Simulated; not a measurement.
# Calculated records

## The 3-layer 2H-MoS2 (2H stacking) between two gates

The cell holds 9 atoms: 6 S and 3 Mo. Cell: a = 3.151 Å, b = 3.151 Å, c = 61.046 Å, α = 90.0°, β = 90.0°, γ = 120.0°. Regions: layer 1: 2H-MoS2, 3 atoms (2 S and 1 Mo); layer 2: 2H-MoS2, 3 atoms (2 S and 1 Mo); layer 3: 2H-MoS2, 3 atoms (2 S and 1 Mo). Vacuum lies along c.

```yaml
method: plane-wave DFT, PBE-D3(BJ), built-in PAW (set soft_1); PAW set soft_1 (and 2 further levels or steps)
program: unnamed code
settings_of_one_run: cutoff 420 eV, 30×30×1 k-mesh, Fermi-Dirac occupations, smearing width 0.02585 eV, 3 layers, stack 3-layer 2H-MoS2 (2H stacking), gates two, opposite, displacement field 0, PAW set soft 1, distance from the layer to a gate 5 Å
cost: 9 runs, 44 min in all on 4 threads of Arm Neoverse N1, shared host (the runs of this entry)
notes: The program’s warnings: xc potential rough in thin density. Spin-orbit coupling is left out, which matters for the bands of elements this heavy.
gap_with_uncharged_gates: 1.01 eV
electrostatic_distance_between_the_gates: 9.77 Å
geometric_distance_between_the_gates: 25.2 Å
gap_at_3p62_v_nm: 0.768 eV
```

The gap goes from 1.01 to 0.77 eV at 3.6 V/nm. The layers screen the field: the voltage is that of a vacuum gap 15.5 Å narrower than the real distance.

[Logs are printed without paths, hosts, clocks, repeated set-up lines and the standing remarks that a program may print on its own settings, such as how far it seeks lower states.]

[Hosts, paths, dates, database ids (printed as entryN), source tags and the programs' standing remarks are cut or masked in the printed files.]

[Maps of the electrostatic potential energy from the program leave out the sawtooth potential of an applied field or a dipole correction, so their vacuum need not be flat; planar profiles and work functions include it.]
